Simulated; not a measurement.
**Al(111) / 6.0 Å vacuum / Cd(0001) under bias**

Wanted: I(V), the biased transmission and the potential profile of Al(111) / 6.0 Å vacuum / Cd(0001).

Main program and level: unnamed code; plane-wave DFT, PBE, PAW files; density and current solved under bias between two reservoirs (Landauer), atoms on ideal sites; PAW set soft_1.

## 1. Starting point

The cell holds 20 atoms: 11 Al and 9 Cd. Cell: a = 2.862 Å, b = 2.862 Å, c = 67.708 Å, α = 90.0°, β = 90.0°, γ = 120.0°. It derives from Al and Cd. Regions: left lead, 11 atoms (11 Al); right lead, 9 atoms (9 Cd). Vacuum lies along c.

## 2. The bias sweep

The density is solved on a 8×8 mesh with one point along the slab's normal, since vacuum closes the cell; the transmission takes a finer 18×18 mesh, because tunnelling weighs small parts of the zone. The current is taken at 300 K, and the energy step of 0.036 eV resolves that Fermi function; the density is filled with the wider smearing of 0.1 eV, which the coarser mesh needs. The outer part of each lead acts as a reservoir. Both signs of the bias are run because the two electrodes differ.

Input file input.yaml:

```yaml
crystal:
  lattice:
    - [2.862347037, 0.0, 0.0]
    - [-1.4311735185, 2.4788652485, 0.0]
    - [0.0, 0.0, 67.7083105197]
  atoms:
    - { symbol: Al, position: [0.0, 0.0, 0.1033846502] }
    - { symbol: Al, position: [0.3333333333, 0.6666666667, 0.1379017804] }
    - { symbol: Al, position: [0.6666666667, 0.3333333333, 0.1724189106] }
    - { symbol: Al, position: [0.0, 0.0, 0.2069360408] }
    - { symbol: Al, position: [0.3333333333, 0.6666666667, 0.241453171] }
    - { symbol: Al, position: [0.6666666667, 0.3333333333, 0.2759703012] }
    - { symbol: Al, position: [0.0, 0.0, 0.3104874314] }
    - { symbol: Al, position: [0.3333333333, 0.6666666667, 0.3450045616] }
    - { symbol: Al, position: [0.6666666667, 0.3333333333, 0.3795216917] }
    - { symbol: Al, position: [0.0, 0.0, 0.4140388219] }
    - { symbol: Al, position: [0.3333333333, 0.6666666667, 0.4485559521] }
    - { symbol: Cd, position: [0.3333333333, 0.6666666667, 0.5371713666] }
    - { symbol: Cd, position: [0.6666666667, 0.3333333333, 0.5821018645] }
    - { symbol: Cd, position: [0.3333333333, 0.6666666667, 0.6270323624] }
    - { symbol: Cd, position: [0.6666666667, 0.3333333333, 0.6719628603] }
    - { symbol: Cd, position: [0.3333333333, 0.6666666667, 0.7168933582] }
    - { symbol: Cd, position: [0.6666666667, 0.3333333333, 0.7618238561] }
    - { symbol: Cd, position: [0.3333333333, 0.6666666667, 0.806754354] }
    - { symbol: Cd, position: [0.6666666667, 0.3333333333, 0.8516848519] }
    - { symbol: Cd, position: [0.3333333333, 0.6666666667, 0.8966153498] }
kpoints:
  mp_grid: { grid: [8, 8, 1] }
hamiltonian:
  xc: pbe
  pseudopotentials: { kind: paw, paw: { folder: soft_1 } }
scf:
  occupations: { method: fermi_dirac, width: 0.1 }
  max_iter: 80
output:
  current_voltage:
    leads: [[4, 5], [14, 16]]
    bias: [0.3, -0.3, 0.6, -0.6]
    kmesh: [18, 18]
    de: 0.036
    electrode_ends: [10, 11]
  write_potential: true
  write_density: true
  volumetric_format: npy
  elf: true
```

The run is started by

```
dft run input.yaml --threads 4 --pin off --max-ram 15360MiB --backend cpu --events-out ev --progress --plain --runs-dir out
```

Numbers of over 12 decimals in the logs are rounded to 6 here.

What it wrote:

```text
Engine: dft, aarch64-unknown-linux-gnu
Pseudopotentials: kind: paw
Pseudopotential: Al, paw, valence charge 3, recommended cutoff 420 eV (normal), soft_1/Al.paw
Pseudopotential: Cd, paw, valence charge 20, recommended cutoff 420 eV (normal), soft_1/Cd.paw
Functional definition: PBE
  parameter kappa = 0.804
  parameter beta = 0.066725
  exchange = pbe_x(kappa = kappa, mu = beta*pi^2/3)
  correlation = pbe_c(beta = beta)
Crystal: 20 atoms, lattice volume = 480.416 Å³
Basis set: ecut = 420 eV, 9443 PW (Γ)
Bands: 128, of which v1, the nominal top of the filled ones, is band 107 counted from 1 (106 counted from 0)
Symmetry: 6 space group operations
Space group: P3m1 (ITA 156), of the structure as read, at distance tolerance 7.8e-5 Å
k-points: 10 of 64 (time reversal used)
Non-local potential: Al, projectors of the file, l = 0: 2, l = 1: 2, l = 2: 1
Non-local potential: Cd, projectors of the file, l = 0: 3, l = 1: 2, l = 2: 2, l = 3: 1
PAW form: soft (Blöchl's): semilocal exchange-correlation on the pseudo side does not see the compensation charge
PAW one-centre angular grid: Al, 110 points (default); XC on 64 Gauss nodes
PAW one-centre angular grid: Cd, 590 points (default); XC on 64 Gauss nodes
Initial wavefunctions: pseudopotential atomic-orbital guess
Functional: x = pbe(κ = 0.804, μ = 0.219515), c = pbe(β = 0.066725)
SCF iter   1: F=—  HF=-80211.378007 eV  |F-HF|=—  |Δ(HF+E_count)|=         —  Δρ=3.64e-2  dr2=2.79e3  ethr=3.10e-3  ⟨swp⟩=7.7  Hψ=5388  notcnv=0  defer=18
preconditioner: auto → LDOS  [metal: Δε(μ)=0.056 eV  Ē_g=8.618 eV  σ=0.100 eV  W_gap=0.14  n_scr=50 (ndim 8)  ℏωp=20.1 eV  f_vac=0.190  D(μ)=7.46/eV (n_scr^D=36)  β→1.0]
SCF iter   2: F=—  HF=-80202.627652 eV  |F-HF|=—  |Δ(HF+E_count)|=    8.75e0  Δρ=2.37e-2  dr2=6.26e0  ethr=3.10e-3  ⟨swp⟩=3.4  Hψ=2431  notcnv=0  defer=55
SCF iter   3: F=—  HF=-80202.845768 eV  |F-HF|=—  |Δ(HF+E_count)|=   2.18e-1  Δρ=2.67e-2  dr2=7.87e0  ethr=2.94e-3  ⟨swp⟩=3.0  Hψ=2729  notcnv=0  defer=51
SCF iter   4: F=—  HF=-80201.818745 eV  |F-HF|=—  |Δ(HF+E_count)|=    1.03e0  Δρ=2.08e-3  dr2=3.58e-1  ethr=2.94e-3  ⟨swp⟩=2.3  Hψ=2337  notcnv=0  defer=48
SCF iter   5: F=—  HF=-80201.810500 eV  |F-HF|=—  |Δ(HF+E_count)|=   8.25e-3  Δρ=6.45e-4  dr2=3.75e-2  ethr=1.68e-4  ⟨swp⟩=2.3  Hψ=1449  notcnv=0  defer=47
SCF iter   6: F=—  HF=-80201.808920 eV  |F-HF|=—  |Δ(HF+E_count)|=   1.58e-3  Δρ=3.69e-4  dr2=2.90e-3  ethr=1.76e-5  ⟨swp⟩=2.1  Hψ=1730  notcnv=0  defer=47
SCF iter   7: F=—  HF=-80201.808448 eV  |F-HF|=—  |Δ(HF+E_count)|=   4.72e-4  Δρ=8.97e-5  dr2=4.62e-4  ethr=1.36e-6  ⟨swp⟩=2.2  Hψ=1921  notcnv=0  defer=47
SCF iter   8: F=—  HF=-80201.808409 eV  |F-HF|=—  |Δ(HF+E_count)|=   3.90e-5  Δρ=3.45e-5  dr2=5.64e-5  ethr=2.17e-7  ⟨swp⟩=2.1  Hψ=1664  notcnv=0  defer=47
SCF iter   9: F=—  HF=-80201.808484 eV  |F-HF|=—  |Δ(HF+E_count)|=   7.51e-5  Δρ=1.30e-5  dr2=7.47e-6  ethr=2.65e-8  ⟨swp⟩=2.3  Hψ=1756  notcnv=0  defer=46
SCF iter  10: F=—  HF=-80201.808484 eV  |F-HF|=—  |Δ(HF+E_count)|=   3.45e-7  Δρ=3.83e-6  dr2=6.20e-7  ethr=3.51e-9  ⟨swp⟩=2.1  Hψ=1772  notcnv=0  defer=46
SCF iter  11: F=-80201.808483 eV  HF=-80201.808484 eV  |F-HF|=3.91e-8  |Δ(HF+E_count)|=   4.83e-9  Δρ=1.74e-6  dr2=4.79e-8  ethr=4.69e-11  ⟨swp⟩=17.3  Hψ=5447  notcnv=0
SCF 1 converged in 11 iterations: F = -80201.808483 eV  dr2 = 4.79e-8
  greatest PAW one-centre occupation: 1.000 electrons in one spin orbital (limit 2), on the Cd atom at site 18 (counted from 0), in its partial waves of l = 0
bias +0 V, iteration  1: dr2 2.80e-1 eV, mean Fermi level 8.1073 eV
bias +0 V, iteration  2: dr2 5.08e-3 eV, mean Fermi level 8.1032 eV
bias +0 V, iteration  3: dr2 2.79e-4 eV, mean Fermi level 8.1043 eV
bias +0 V, iteration  4: dr2 1.81e-5 eV, mean Fermi level 8.1045 eV
bias +0 V, iteration  5: dr2 3.01e-6 eV, mean Fermi level 8.1044 eV
bias +0 V, iteration  6: dr2 1.95e-7 eV, mean Fermi level 8.1045 eV
bias +0 V, iteration  7: dr2 2.78e-8 eV, mean Fermi level 8.1045 eV
bias +0.3 V, iteration  1: dr2 3.55e1 eV, mean Fermi level 8.0908 eV
bias +0.3 V, iteration  2: dr2 3.78e0 eV, mean Fermi level 8.1031 eV
bias +0.3 V, iteration  3: dr2 6.37e-4 eV, mean Fermi level 8.1041 eV
bias +0.3 V, iteration  4: dr2 1.80e-4 eV, mean Fermi level 8.1056 eV
bias +0.3 V, iteration  5: dr2 3.22e-6 eV, mean Fermi level 8.1055 eV
bias +0.3 V, iteration  6: dr2 3.66e-7 eV, mean Fermi level 8.1055 eV
bias +0.3 V, iteration  7: dr2 5.44e-8 eV, mean Fermi level 8.1055 eV
bias -0.3 V, iteration  1: dr2 2.65e-4 eV, mean Fermi level 8.1031 eV
bias -0.3 V, iteration  2: dr2 5.77e-6 eV, mean Fermi level 8.1037 eV
bias -0.3 V, iteration  3: dr2 3.27e-7 eV, mean Fermi level 8.1038 eV
bias -0.3 V, iteration  4: dr2 1.97e-7 eV, mean Fermi level 8.1039 eV
bias -0.3 V, iteration  5: dr2 8.94e-9 eV, mean Fermi level 8.1039 eV
bias +0.6 V, iteration  1: dr2 1.18e-3 eV, mean Fermi level 8.1051 eV
bias +0.6 V, iteration  2: dr2 2.02e-4 eV, mean Fermi level 8.1061 eV
bias +0.6 V, iteration  3: dr2 3.16e-6 eV, mean Fermi level 8.1067 eV
bias +0.6 V, iteration  4: dr2 2.24e-7 eV, mean Fermi level 8.1068 eV
bias +0.6 V, iteration  5: dr2 2.09e-7 eV, mean Fermi level 8.1068 eV
bias +0.6 V, iteration  6: dr2 5.69e-9 eV, mean Fermi level 8.1068 eV
bias -0.6 V, iteration  1: dr2 8.51e-4 eV, mean Fermi level 8.1014 eV
bias -0.6 V, iteration  2: dr2 8.40e-6 eV, mean Fermi level 8.1032 eV
bias -0.6 V, iteration  3: dr2 1.42e-6 eV, mean Fermi level 8.1034 eV
bias -0.6 V, iteration  4: dr2 1.22e-6 eV, mean Fermi level 8.1036 eV
bias -0.6 V, iteration  5: dr2 5.33e-8 eV, mean Fermi level 8.1036 eV
transmission: 126 of 1221 steps passed
transmission: 250 of 1221 steps passed
[...]
transmission: 1221 of 1221 steps passed
WARN: The output density's exchange-correlation potential varies sharply where the density is thin. Do not read a vacuum level from v_tot or v_xc, or from such a field of the output density. On a cell that repeats whose density bears no net charge and no dipole along the vacuum's axis use v_es (v_loc + v_h of the components); under efield.dipole_correction with no amplitude use v_es + v_field, which holds any externa [...]
SCF converged after 11 iterations
Free energy (F): -80201.808483 eV
Harris-Foulkes:  -80201.808484 eV  (|F-HF|=3.91e-8)
Internal energy: -80201.539406 eV  (E = F + TS)
E sigma→0 (E₀):  -80201.673945 eV
Entropy (-TS):   -0.269077 eV (-13.454 meV/atom)
Fermi energy:    8.100085 eV
--- Per-component energies (eV) ---
  E_band       = -4631.771843
  E_kinetic    = 4213.959593
  E_local      = -1195628.903270  (includes V_loc(G=0)·N_el)
  E_nonlocal   = 1171.677698
  E_hartree    = 596364.939615
  E_xc         = -1830.707195
  E_vxc        = -2095.360352  (∫ρ·V_xc dr)
  E_paw        = -42037.715411  (= ΣΔE_a)
  E_vpaw       = -5023.137997  (= ΣTr[D̂ρ^β])
  E_aug_tail   = 0.002838  (compensation charges beyond the density's cutoff)
  E_ewald      = 557545.206725
  E_smearing   = -0.269077  (= −TS)
  E_closure    = 0.000000  (closes the sum)
  Σ components = -80201.808483   (vs F -80201.808483, Δ=0.00e0)
--- Band table (eV; the first three rows and the last of 10) ---
  k-point 0: bands = [... 103 lower, 5.3072, 5.9342, 6.5218, 7.0030, 7.7743, 8.1662, 9.0351, 9.3819, ... 17 higher]
  k-point 1: bands = [... 103 lower, 5.6651, 6.4588, 6.8713, 7.4863, 8.1196, 8.6247, 9.3773, 9.8190, ... 17 higher]
  k-point 2: bands = [... 103 lower, 7.2057, 7.8587, 7.9216, 8.8388, 9.0306, 9.8549, 9.9458, 10.3174, ... 17 higher]
  k-point 9: bands = [... 103 lower, 7.9059, 8.0580, 8.0588, 8.1918, 8.2428, 8.2585, 8.3708, 8.4899, ... 17 higher]
--- Current–voltage curve ---
  leads      : [4, 5] from 7.00 to 30.37 and [14, 16] from 36.37 to 60.71 Å, reservoirs outside 21.87 and 45.22
  electrodes : end at 30.37 and 36.37 Å
  density    : 168 bands, filled at a thermal energy of 1.000e-1 eV; current at 300 K
  bias (V)   current (A)   every other point   every other energy   edges, levels   drop (V)   electrons moved   misfit (meV)   iterations
        +0      0.0000e0            0.0000e0             0.0000e0        0.0000e0     +0.000            0.00e0          168.7   7
      +0.3     3.1478e-7           3.1766e-7            3.1478e-7      6.9609e-12     +0.297           3.93e-3          178.9   7
      -0.3    -3.2185e-7          -3.1826e-7           -3.2186e-7      1.3595e-12     -0.296          -3.95e-3          159.4   5
      +0.6     6.2994e-7           6.4435e-7            6.2996e-7      1.9671e-12     +0.594           7.87e-3          189.4   6
      -0.6    -6.4874e-7          -6.2300e-7           -6.4876e-7      3.4416e-11     -0.593          -7.88e-3          150.5   5
  At 0 V the conductance is 1.0901e-6 S, 1.5363e13 S/m².
```

Elapsed: 5.2 min, on 4 threads of Arm Neoverse V1, shared host; peak memory 2.3 GiB; 19 min of CPU time.

In the SCF lines HF is the Harris–Foulkes energy and dr2 the Hartree energy of the density residual, in eV; the loop may stop once dr2 is under the threshold and the program's other checks hold. Hψ counts applications of the Hamiltonian.

Numbers from this step:

```
free energy                               : -80201.8085 eV
energy at zero smearing                   : -80201.6739 eV
Fermi energy                              : 8.100 eV
conductance at 0 V                        : 1.54e13 S/m²
conductance at 0 V per cell               : 0.01407 G₀
current at 0.3 V                          : 3.15e-7 A
voltage drop at 0.3 V                     : 0.2972 V
current at -0.3 V                         : -3.22e-7 A
voltage drop at -0.3 V                    : -0.2965 V
current at 0.6 V                          : 6.30e-7 A
voltage drop at 0.6 V                     : 0.5942 V
current at -0.6 V                         : -6.49e-7 A
voltage drop at -0.6 V                    : -0.5928 V
cell area                                 : 7.095 Å²
I/V at the lowest positive bias, per cell : 0.01354 G₀
```

Cell area 7.095 Å². Table of current through one cell, I by bias:

```csv
bias (V),"current through one cell, I (μA)"
-0.600,-0.649
-0.300,-0.322
0.000,0
0.300,0.315
0.600,0.630
```

Curves for up to five of the biases; the window between the two Fermi levels is ±V/2. The transmission per spin, zone mean by energy, zero at the mean Fermi level; read off at these points:

```csv
energy (eV),0 V,0.3 V,-0.3 V,0.6 V,-0.6 V
-0.576,-,-,-,0.00814,0.00810
-0.504,-,-,-,0.00868,0.00846
-0.468,-,-,-,0.00896,0.00876
-0.396,-,0.00962,0.00940,0.00960,0.00921
-0.360,-,0.00993,0.00964,0.00991,0.00957
-0.288,0.0106,0.0105,0.0103,0.0106,0.0104
-0.216,0.0113,0.0113,0.0111,0.0112,0.0109
-0.180,0.0116,0.0117,0.0115,0.0116,0.0117
-0.108,0.0124,0.0124,0.0126,0.0122,0.0120
-0.072,0.0128,0.0128,0.0128,0.0125,0.0126
0.000,0.0137,0.0135,0.0135,0.0133,0.0149
0.072,0.0145,0.0143,0.0146,0.0142,0.0146
0.108,0.0150,0.0147,0.0151,0.0146,0.0151
0.180,0.0159,0.0156,0.0162,0.0156,0.0161
0.216,0.0163,0.0161,0.0167,0.0161,0.0167
0.288,0.0173,0.0172,0.0177,0.0171,0.0179
0.360,-,0.0184,0.0186,0.0184,0.0190
0.396,-,0.0190,0.0191,0.0192,0.0196
0.468,-,-,-,0.0204,0.0206
0.504,-,-,-,0.0211,0.0211
0.576,-,-,-,0.0223,0.0223
```

Open channels of the leads at 0 V, zone mean against energy, zero at the Fermi level:

| energy (eV) | channels left | channels right |
| --- | --- | --- |
| -0.288 | 1.24 | 0.614 |
| -0.252 | 1.28 | 0.614 |
| -0.216 | 1.28 | 0.614 |
| -0.180 | 1.32 | 0.614 |
| -0.144 | 1.35 | 0.614 |
| -0.108 | 1.32 | 0.614 |
| -0.072 | 1.32 | 0.614 |
| -0.036 | 1.30 | 0.577 |
| 0.000 | 1.34 | 0.577 |
| 0.036 | 1.37 | 0.577 |
| 0.072 | 1.37 | 0.577 |
| 0.108 | 1.37 | 0.577 |
| 0.144 | 1.37 | 0.577 |
| 0.180 | 1.30 | 0.559 |
| 0.216 | 1.37 | 0.503 |
| 0.252 | 1.37 | 0.466 |
| 0.288 | 1.43 | 0.466 |

The Hartree potential energy less that at 0 V, planar mean by z:

```csv
z (Å),0.3 V (eV),-0.3 V (eV),0.6 V (eV),-0.6 V (eV)
2.5,0.0742,-0.0814,0.145,-0.166
5.0,0.141,-0.143,0.278,-0.289
7.5,0.151,-0.150,0.302,-0.299
10.0,0.151,-0.150,0.302,-0.299
12.5,0.151,-0.152,0.301,-0.302
15.0,0.151,-0.152,0.302,-0.303
17.5,0.151,-0.148,0.301,-0.297
20.0,0.150,-0.146,0.300,-0.292
22.5,0.150,-0.149,0.300,-0.297
25.0,0.150,-0.149,0.300,-0.298
27.5,0.151,-0.150,0.301,-0.299
30.0,0.150,-0.149,0.300,-0.298
32.5,0.0899,-0.0872,0.182,-0.172
35.0,-0.127,0.129,-0.252,0.259
37.5,-0.144,0.145,-0.287,0.290
40.0,-0.148,0.149,-0.297,0.298
42.5,-0.149,0.149,-0.298,0.298
45.0,-0.147,0.148,-0.295,0.297
47.5,-0.145,0.148,-0.290,0.296
50.0,-0.148,0.148,-0.295,0.296
52.5,-0.149,0.149,-0.296,0.297
55.0,-0.150,0.149,-0.298,0.299
57.5,-0.148,0.149,-0.296,0.299
60.0,-0.145,0.147,-0.292,0.294
62.5,-0.140,0.139,-0.279,0.276
65.0,-0.0768,0.0724,-0.153,0.142
67.5,-0.00424,-0.00149,-0.0102,-0.00613
```

ELF in the ca plane at fractional y = 0.667, with atoms of Al and Cd within 0.2 Å of it. It is the smooth field of the valence electrons, not physical close to the nuclei.

Ten even steps from '0' (0.00) to '9' (0.89), each cell a mean:
```
56666765555557776531000001222222221122332211
56666765555456776521000001222222221122332211
66655666665566787631000001222232211122222211
76543456666642257742000001223454311222222211
65422346667621326753000001223697421233333321
65422346667622426753000001223797421233333321
76533456666631257752000001223454321222222211
66655566666566787631000001222232211122222211
```
Columns run along c (16.0 Å, from fractional 0.37 to 0.61 of the cell), rows up along a (2.9 Å). Atoms in or near the plane, at fractional coordinates: Al at (0.45, 0.33), Cd at (0.54, 0.33).

Electrostatic potential energy in the ca plane at fractional y = 0.667, with atoms of Al and Cd within 0.2 Å of it. With pseudopotentials it is smooth inside the atoms' cores, unlike the true potential.

Ten even steps from '0' (-18 eV) to '9' (12 eV), each cell a mean:
```
43578753478888789999999999998877899874225799
43578753478888889999999999998877899874225799
65788865678865568999999999987434689986446899
77889887888634436899999999973000278988778898
88999988898548844899999999961000068998888998
88999998898549954899999999861000058998889998
88899888888634536899999999973000278988778998
66788866678864468999999999986323689986557899
```
Columns run along c (16.0 Å, from fractional 0.37 to 0.61 of the cell; values clipped at the 3rd and 97th percentile), rows up along a (2.9 Å). Atoms in or near the plane, at fractional coordinates: Al at (0.45, 0.33), Cd at (0.54, 0.33).

Valence density in the ca plane at fractional y = 0.667, with atoms of Al and Cd within 0.2 Å of it. It is the smooth field of the valence electrons, not physical close to the nuclei.

Ten steps, logarithmic in the rise over the least value, from '0' (0 e/Å³) to '9' (21 e/Å³), each cell a mean:
```
11111111111111110000000000001111100012432100
11111111111111110000000000001111100012442100
11111111111111111000000000001343210012222100
11111111111111111000000000013676410011111100
11100111111110001000000000015899620001111001
11100111111110001000000000015899620001111001
11111111111111011000000000014687410011111000
11111111111111111000000000002343210012221100
```
Columns run along c (16.0 Å, from fractional 0.37 to 0.61 of the cell), rows up along a (2.9 Å). Atoms in or near the plane, at fractional coordinates: Al at (0.45, 0.33), Cd at (0.54, 0.33).

The biased cycles converged, and the potential of a lead differs from one period to the next by at most 189 meV, more than the few hundredths of an eV wanted.

By hand: at 0.6 V the transmission averages 0.0135 per spin between −V/2 and V/2, so I ≈ G0 T V = 7.748×10⁻⁵ S × 0.0135 × 0.6 V = 6.3e-7 A, against 6.3e-7 A from the program's sum.

## 3. Slope of the curve

This step: plane-wave DFT, PBE, PAW files; density and current solved under bias between two reservoirs (Landauer), differences of the sweep; PAW set soft_1.

Table of dI/dV by differences by bias:

```csv
bias (V),dI/dV by differences (G0 a cell)
-0.450,0.0141
-0.150,0.0138
0.150,0.0135
0.450,0.0136
```

Rectification, by row:

| \|V\| (V) | I(+V) / \|I(-V)\| |
| --- | --- |
| 0.3 | 0.978 |
| 0.6 | 0.971 |

## 4. What came out

| Property | Result |
| --- | --- |
| conductance at 0 V | 1.5e13 S/m² |
| current density at -0.6 V | -9.14e12 A/m² |
| current density at -0.3 V | -4.54e12 A/m² |
| current density at 0.3 V | 4.44e12 A/m² |
| current density at 0.6 V | 8.88e12 A/m² |
| voltage drop at 0.6 V | 0.594 V |

What this shows: The junction passes 8.9e12 A/m² at 0.6 V and has a conductance of 1.5e13 S/m² at 0 V. With 0.014 G0 per surface cell the junction is in the tunnelling regime. 99.0 % of the bias falls between the cuts in the two leads at 0.6 V, the rest at the reservoirs. From 0.3 to 0.6 V in size, I/V changes by a factor of 1.0 on the positive branch (near linear) and 1.0 on the negative one (near linear). At ±0.6 V the two directions differ by 3.0 % (3.4 % on the half mesh), too little to show a rectification. The leads' potential fails to repeat by up to 189 meV, more than the few hundredths of an eV wanted. On every other k-point the current differs by up to 4.0 % (at -0.6 V), a sign, though no proof, that the mesh serves. Cd(0001) is compressed by 3.9 % in plane to fit Al(111), at its own atomic volume.

[Logs are printed without paths, hosts, clocks, repeated set-up lines and the standing remarks that a program may print on its own settings, such as how far it seeks lower states.]

[Hosts, paths, dates, database ids (printed as entryN), source tags and the programs' standing remarks are cut or masked in the printed files.]
